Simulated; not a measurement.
# Hf2CO2/Hf2CO2 (MXene multilayer): a band-gap study from PBE to G0W0 at the band limit, part 2 of 2

Aim: a best estimate of the quasiparticle gap of Hf2CO2/Hf2CO2 (MXene multilayer), with each correction and its cost laid out.

Density functionals, hybrids, G0W0, plane waves, PAW. Known limits of the many-body steps: not at the basis limit; coarse mesh for a sheet; no spin-orbit coupling.

So far. Step 3 (PBE bands): The gap is indirect, with the least direct gap 1.22 eV higher. Step 4 (PBE+SOC): The gap stands −0.04 eV against PBE.

## 5. HSE06

HSE06 mixes in a quarter of exact exchange at short range. Exchange couples all pairs of k points, which makes a full band path dear, so levels are read on the mesh and at chosen points.

This step: DFT, HSE06, plane waves, PAW; PAW set soft_1.

Contents of input.yaml:

```yaml
crystal:
  lattice:
    - [3.2974351073, 0.0, 0.0]
    - [-1.6487175537, 2.8556625703, 0.0]
    - [0.0, 0.0, 44.8]
  atoms:
    - { symbol: C, position: [0.0, 0.0, 0.430703931] }
    - { symbol: Hf, position: [0.3333333333, 0.6666666667, 0.4613417493] }
    - { symbol: Hf, position: [0.6666666667, 0.3333333333, 0.4001300742] }
    - { symbol: O, position: [0.6666666667, 0.3333333333, 0.4807857676] }
    - { symbol: O, position: [0.3333333333, 0.6666666667, 0.3795769076] }
    - { symbol: C, position: [0.0, 0.0, 0.569296069] }
    - { symbol: Hf, position: [0.3333333333, 0.6666666667, 0.5998699258] }
    - { symbol: Hf, position: [0.6666666667, 0.3333333333, 0.5386582507] }
    - { symbol: O, position: [0.6666666667, 0.3333333333, 0.6204230924] }
    - { symbol: O, position: [0.3333333333, 0.6666666667, 0.5192142324] }
  periodic: [true, true, false]
kpoints:
  mp_grid: { grid: [6, 6, 1] }
  band_path:
    path: [[0.0, 0.0, 0.0], [0.5, 0.0, 0.0], [0.3333333333, 0.3333333333, 0.0]]
    npoints: 1
hamiltonian:
  xc: hse06
  pseudopotentials: { kind: paw, paw: { folder: soft_1 } }
scf:
  occupations: { method: fixed }
  n_extra_bands: 7
output:
  eigenvalues: true
```

Launch:

```bash
dft run input.yaml --threads 8 --pin off --max-ram 17510MiB --backend cpu --events-out ev --progress --plain --runs-dir out
```

Numbers of over 12 decimals in the logs are rounded to 6 here.

Log:

```text
[...]
davidson cushion auto → on  (no smearing: the cushion is to keep the highest requested band from converging to the state above it; pin scf.eigensolver.cushion to override)
Crystal: 10 atoms, lattice volume = 421.853 Å³
Basis set: ecut = 420 eV, 8393 PW (Γ)
Bands: 75, of which v1, the nominal top of the filled ones, is band 68 counted from 1 (67 counted from 0)
Symmetry: 12 space group operations
[...]
k-points: 7 of 36
[...]
k-point 0: bands = [... 64 lower, -5.9034, -5.9034, -5.8603, -5.8603, -2.7909, -2.7909, -2.6339, -2.6339, ... 3 higher]
  k-point 1: bands = [... 64 lower, -7.0977, -6.9503, -6.6770, -6.5485, -3.2400, -3.0874, -1.8706, -1.8486, ... 3 higher]
  k-point 2: bands = [... 64 lower, -7.6222, -7.3053, -7.2322, -7.1700, -3.9691, -3.5137, -1.1796, -0.9481, ... 3 higher]
  k-point 6: bands = [... 64 lower, -8.6098, -8.6098, -8.5901, -8.5685, -2.4772, -2.3287, -1.3020, -1.3020, ... 3 higher]
  the weakly bound empty levels are not read free of the cell's end (exact_exchange)
[key lines of the parts left out:]
Free energy (F): -65674.131982 eV
Fermi energy:    -5.860286 eV
```

Run time: 1.9 min. Hardware: 8 threads of Arm Neoverse V1, shared host; peak memory 8 GiB.

This step gave:

| Item | Value |
| --- | --- |
| gap | 1.538 eV |
| valence top at | Γ |
| conduction bottom at | M |
| least direct gap | 2.909 eV |
| ionisation potential (top face) | 5.860 eV |
| electron affinity (top face) | 4.322 eV |

The gap stands +0.77 eV against PBE.

## 6. G0W0, 6×6×1 mesh, 141 empty bands, screening to 28 eV, PAW set soft_1 files

Now the one-shot GW correction: screening in the RPA, then the self-energy of the levels asked for. This step takes PAW set soft_1 files.

This step: G0W0 on PBE, plane waves, PAW; PAW set soft_1.

input.yaml, as its differences from that of step 5:

```diff
@@ -19,7 +19,4 @@
   mp_grid: { grid: [6, 6, 1] }
-  band_path:
-    path: [[0.0, 0.0, 0.0], [0.5, 0.0, 0.0], [0.3333333333, 0.3333333333, 0.0]]
-    npoints: 1
 hamiltonian:
-  xc: hse06
+  xc: pbe
   pseudopotentials: { kind: paw, paw: { folder: soft_1 } }
@@ -27,4 +24,7 @@
   occupations: { method: fixed }
-  n_extra_bands: 7
-output:
-  eigenvalues: true
+gw:
+  n_empty_bands: 141
+  ecut_chi: 28
+  qp_bands: [v3, c3]
+  qp_kpoints: band_edges
+  screening: { model: contour_deformation }
```

Log:

```text
[...]
Crystal: 10 atoms, lattice volume = 421.853 Å³
Basis set: ecut = 420 eV, 8393 PW (Γ)
Bands: 82, of which v1, the nominal top of the filled ones, is band 68 counted from 1 (67 counted from 0)
Symmetry: 12 space group operations
[...]
k-points: 7 of 36
[...]
1    67     -6.0927   -18.6151     2.2906   -16.6049  0.7598    -5.8141    -5.8123  root
[...]
6    68     -7.6805   -21.8163     3.8096   -17.9364  0.7275    -7.7510    -7.7508  root
     6    69     -2.9154   -11.9164    -4.0987   -17.1401  0.7687    -1.7453    -1.7905  root
     6    70     -2.7870   -11.9075    -4.1930   -17.2544  0.7663    -1.5814    -1.6330  root
     6    71     -1.8441   -10.7949    -4.4700   -16.4443  0.7543    -0.6058    -0.6647  root
[key lines of the parts left out:]
SCF converged after 12 iterations
Free energy (F): -65673.118880 eV
Fermi energy:    -5.296302 eV
```

It took 67 s on 8 threads; peak memory 2.3 GiB.

This step gave:

```yaml
bands_summed: 209
plane_waves_in_the_screening_matrix: 177
g0w0_gap_on_the_mesh: 1.332 eV
k_of_the_valence_top: 0, 0, 0
k_of_the_conduction_bottom: 0, -0.5, 0
starting_gap_on_the_mesh: 0.7671 eV
least_direct_g0w0_gap_on_the_computed_points: 2.660 eV
```

The gap on the mesh goes from 0.77 eV to 1.33 eV, a correction of +0.57 eV. Between the two edge states, bare exchange in place of the xc potential would open the gap by 6.06 eV, and correlation takes back 5.49 eV.

## 7. G0W0, 6×6×1 mesh, 338 empty bands, screening to 50 eV, PAW set soft_1 files

Another rung: the empty bands reach about as high as the screening cutoff, so the two stay in balance.

input.yaml, as its differences from that of step 6:

```diff
@@ -24,5 +24,6 @@
   occupations: { method: fixed }
+  convergence: { dr2_threshold: 1.0e-10 }
 gw:
-  n_empty_bands: 141
-  ecut_chi: 28
+  n_empty_bands: 338
+  ecut_chi: 50.0
   qp_bands: [v3, c3]
```

Log:

```text
[...]
Crystal: 10 atoms, lattice volume = 421.853 Å³
Basis set: ecut = 420 eV, 8393 PW (Γ)
Bands: 82, of which v1, the nominal top of the filled ones, is band 68 counted from 1 (67 counted from 0)
Symmetry: 12 space group operations
[...]
k-points: 7 of 36
[...]
SCF iter   1: F=—  HF=-65685.859891 eV  |F-HF|=—  |Δ(HF+E_count)|=         —  Δρ=9.50e-2  dr2=4.73e1  ethr=3.10e-3  ⟨swp⟩=6.1  Hψ=2757  notcnv=0  defer=80
[...]
SCF iter  16: F=-65673.118880 eV  HF=-65673.118880 eV  |F-HF|=1.38e-9  |Δ(HF+E_count)|=  1.75e-10  Δρ=1.22e-7  dr2=5.23e-11  ethr=1.00e-12  ⟨swp⟩=29.0  Hψ=6819  notcnv=0
SCF 1 converged in 16 iterations: F = -65673.118880 eV  dr2 = 5.23e-11
[...]
G₀W₀ screening: q 1/7
[... further progress lines ...]
SCF converged after 16 iterations
Free energy (F): -65673.118880 eV
[...]
Internal energy: -65673.118880 eV  (E = F + TS)
E sigma→0 (E₀):  -65673.118880 eV
Fermi energy:    -5.296165 eV
[...]
--- Band table (eV; the first three rows and the last of 7) ---
  k-point 0: bands = [... 64 lower, -5.3409, -5.3409, -5.2962, -5.2962, -3.1946, -3.1946, -3.0437, -3.0437, ... 10 higher]
  k-point 1: bands = [... 64 lower, -6.3360, -6.1836, -6.0926, -5.9617, -3.5727, -3.4130, -2.3257, -2.2976, ... 10 higher]
  k-point 2: bands = [... 64 lower, -6.8300, -6.5585, -6.5186, -6.4955, -4.2116, -3.7616, -1.7428, -1.5152, ... 10 higher]
  k-point 6: bands = [... 64 lower, -7.7342, -7.7116, -7.6804, -7.6804, -2.9152, -2.7868, -1.8439, -1.8439, ... 10 higher]
  ° read free of the cell's end (the report's vacuum.weakly_bound_levels)
[...]
bands read: the sum over 406 bands ends inside a degenerate multiplet in 1 slot, whose members it reads at an even weight; the widest, k=0: bands 406 to 407 (counted from 1) at 1/2 each
[...]
0    66     -5.3409   -19.5776     2.1622   -17.5099  0.7529    -5.2465    -5.2463  root
     0    67     -5.2962   -19.6904     2.1841   -17.6075  0.7531    -5.1953    -5.1950  root
     0    68     -5.2962   -19.6904     2.1841   -17.6075  0.7531    -5.1953    -5.1950  root
     0    69     -3.1946   -11.5328    -4.2949   -16.6871  0.7685    -2.3131    -2.3353  root
     0    70     -3.1946   -11.5328    -4.2949   -16.6871  0.7685    -2.3131    -2.3353  root
     0    71     -3.0437   -11.7157    -4.3153   -16.9138  0.7657    -2.1361    -2.1609  root
     1    66     -6.1836   -21.5011     3.0911   -18.3645  0.7441    -6.2291    -6.2291  root
     1    67     -6.0926   -18.6151     2.0280   -16.6049  0.7500    -6.0749    -6.0749  root
     1    68     -5.9617   -18.8938     2.0656   -16.8661  0.7511    -5.9238    -5.9237  root
     1    69     -3.5727   -11.6959    -3.9642   -16.4451  0.7686    -2.7703    -2.7877  root
     1    70     -3.4130   -11.9902    -3.8752   -16.6640  0.7662    -2.5959    -2.6144  root
     1    71     -2.3257   -11.9436    -4.4993   -17.3636  0.7564    -1.3754    -1.4050  root
     2    66     -6.5585   -18.8013     2.3495   -16.4168  0.7448    -6.5935    -6.5935  root
     2    67     -6.5186   -20.8917     3.0007   -17.8303  0.7428    -6.5794    -6.5792  root
     2    68     -6.4955   -18.9459     2.3643   -16.5534  0.7456    -6.5237    -6.5237  root
     2    69     -4.2116   -12.1800    -3.4670   -16.3755  0.7702    -3.4698    -3.4831  root
     2    70     -3.7616   -12.9300    -3.3702   -17.0960  0.7626    -2.9478    -2.9658  root
     2    71     -1.7428   -11.0946    -4.8035   -16.8193  0.7466    -0.8000    -0.8216  root
     3    66     -6.6379   -21.1429     3.1424   -17.9337  0.7406    -6.7049    -6.7047  root
     3    67     -6.5212   -19.2923     2.5273   -16.7251  0.7444    -6.5612    -6.5612  root
     3    68     -6.5147   -19.5045     2.5807   -16.8828  0.7445    -6.5557    -6.5556  root
     3    69     -4.5290   -12.2759    -3.2819   -16.2527  0.7712    -3.8227    -3.8342  root
     3    70     -3.9198   -13.1025    -3.2453   -17.1378  0.7618    -3.1120    -3.1299  root
     3    71     -1.8029   -11.1603    -4.8299   -16.9237  0.7431    -0.8526    -0.8693  root
[...]
4    70     -3.2616   -12.0121    -3.9953   -16.8511  0.7636    -2.3961    -2.4180  root
     4    71     -2.3409   -12.3869    -4.1287   -17.4241  0.7515    -1.4046    -1.4324  root
     6    66     -7.7116   -18.6856     2.9490   -15.6109  0.7252    -7.8377    -7.8373  root
     6    67     -7.6804   -21.8164     3.7297   -17.9364  0.7161    -7.8312    -7.8306  root
     6    68     -7.6804   -21.8164     3.7297   -17.9364  0.7161    -7.8312    -7.8306  root
     6    69     -2.9152   -11.9164    -4.3207   -17.1401  0.7616    -1.9858    -2.0122  root
     6    70     -2.7868   -11.9074    -4.4296   -17.2544  0.7593    -1.8394    -1.8693  root
     6    71     -1.8439   -10.7949    -4.7622   -16.4443  0.7481    -0.9267    -0.9566  root
```

The job ended after 2.8 min (8 threads; peak memory 4.6 GiB).

Numbers from this step:

- bands summed: 406
- plane waves in the screening matrix: 297
- q-points in the mesh: 36
- G0W0 gap on the mesh: 1.361 eV
- k of the valence top: 0, 0, 0
- k of the conduction bottom: 0, -0.5, 0
- starting gap on the mesh: 0.7671 eV
- Z at the valence top: 0.7531
- Z at the conduction bottom: 0.7712
- least direct G0W0 gap on the computed points: 2.721 eV

Against the run with 6×6×1 mesh, 141 empty bands, screening to 28 eV, PAW set soft_1 files, the gap moves by +0.03 eV.

Limits: finite bands, cutoff and mesh; coarse mesh for a sheet; no spin-orbit coupling. v1 is the top filled band, c1 the lowest empty one. The levels before and after the correction (eV, zero at the valence-band top of each column):

|  | conduction bottom | valence top |
| --- | --- | --- |
| Kohn-Sham | 0.77 | 0.00 |
| G0W0 | 1.36 | 0.00 |

|  | level | occupation | energy (eV) |
| --- | --- | --- | --- |
| Kohn-Sham | Γ v3 | 2 | -0.045 |
| Kohn-Sham | Γ v2-v1 | 2 | 0.000 |
| Kohn-Sham | Γ c1-c2 | 0 | 2.102 |
| Kohn-Sham | Γ c3 | 0 | 2.252 |
| Kohn-Sham | (0 -0.5 0) v3 | 2 | -1.342 |
| Kohn-Sham | (0 -0.5 0) v2 | 2 | -1.225 |
| Kohn-Sham | (0 -0.5 0) v1 | 2 | -1.219 |
| Kohn-Sham | (0 -0.5 0) c1 | 0 | 0.767 |
| Kohn-Sham | (0 -0.5 0) c2 | 0 | 1.376 |
| Kohn-Sham | (0 -0.5 0) c3 | 0 | 3.493 |
| G0W0 | Γ v3 | 2 | -0.051 |
| G0W0 | Γ v2-v1 | 2 | 0.000 |
| G0W0 | Γ c1-c2 | 0 | 2.860 |
| G0W0 | Γ c3 | 0 | 3.034 |
| G0W0 | (0 -0.5 0) v3 | 2 | -1.510 |
| G0W0 | (0 -0.5 0) v2 | 2 | -1.366 |
| G0W0 | (0 -0.5 0) v1 | 2 | -1.361 |
| G0W0 | (0 -0.5 0) c1 | 0 | 1.361 |
| G0W0 | (0 -0.5 0) c2 | 0 | 2.065 |
| G0W0 | (0 -0.5 0) c3 | 0 | 4.326 |

The parts of the quasiparticle energy at the two band edges (eV; QP = start + Σx + Σc − Vxc):

| run | edge | start | Σx | Σc | Vxc | Z | QP |
| --- | --- | --- | --- | --- | --- | --- | --- |
| 209 bands | valence top | -5.30 | -19.69 | 2.41 | -17.61 | 0.76 | -4.97 |
| 209 bands | conduction bottom | -4.53 | -12.28 | -3.09 | -16.25 | 0.78 | -3.64 |
| 406 bands | valence top | -5.30 | -19.69 | 2.18 | -17.61 | 0.75 | -5.20 |
| 406 bands | conduction bottom | -4.53 | -12.28 | -3.28 | -16.25 | 0.77 | -3.83 |

## 8. The ladder

Times are wall times on 8 threads of Arm Neoverse V1, shared host, good to a factor of about two. G0W0 rows are gaps on the mesh, lowered by the amount that the mesh misses the start's edges, a rough step that assumes the same correction there.

| level | gap (eV) | least direct gap (eV) | time |
| --- | --- | --- | --- |
| PBE | 0.77 | 1.99 | 9.4 s |
| PBE+SOC | 0.73 | 1.92 | 57 s |
| HSE06 | 1.54 | 2.91 | 1.9 min |
| G0W0@PBE (141 empty bands) | 1.33 | - | 67 s |
| G0W0@PBE (338 empty bands) | 1.36 | - | 2.8 min |

## 9. Adding up the best estimate

| term | eV | running total (eV) |
| --- | --- | --- |
| G0W0 on the mesh, top rung | 1.361 | 1.361 |
| to the limit, by a line in one over the bands through the two top rungs | +0.030 | 1.391 |
| spin-orbit change, from PBE | −0.036 | 1.354 |

## 10. Summary of results

```json
{"PBE gap": "0.77 eV, indirect", "HSE06": "1.54 eV", "G0W0, top rung on the mesh": "1.36 eV", "best estimate, G0W0@PBE with spin-orbit change": "1.35 eV", "GW settings of the top rung": "6×6×1 mesh, 338 empty bands, screening to 50 eV, PAW set soft_1 files", "known limits": "one-shot GW, static lattice; one k mesh, untested; coarse mesh for a sheet"}
```

The best estimate for G0W0@PBE is 1.35 eV, indirect by PBE+SOC, against 0.73 eV at the start (both with spin-orbit coupling). The limit rests on the two highest rungs, unchecked by another pair. Among the functionals HSE06 comes nearest: +0.15 eV from the estimate without its spin-orbit term (1.39 eV). All runs took 8.3 min, 47 % of it in G0W0. The mesh in the plane is coarse for a sheet; gap and any exciton binding can still move on denser ones.

[Paths, hosts, dates, memory and timing lines, banners, echoed tables and standing remarks are left out of the program output.]

[Logs are printed without paths, hosts, clocks, repeated set-up lines and the standing remarks that a program may print on its own settings, such as how far it seeks lower states.]

[Runs of the session that timed out or met a known fault of the program may be left out.]

[Cells called generated may have been cut or substituted from an entry of the Crystallography Open Database or the Materials Project.]

[Hosts, paths, dates, database ids (printed as entryN), source tags and the programs' standing remarks are cut or masked in the printed files.]
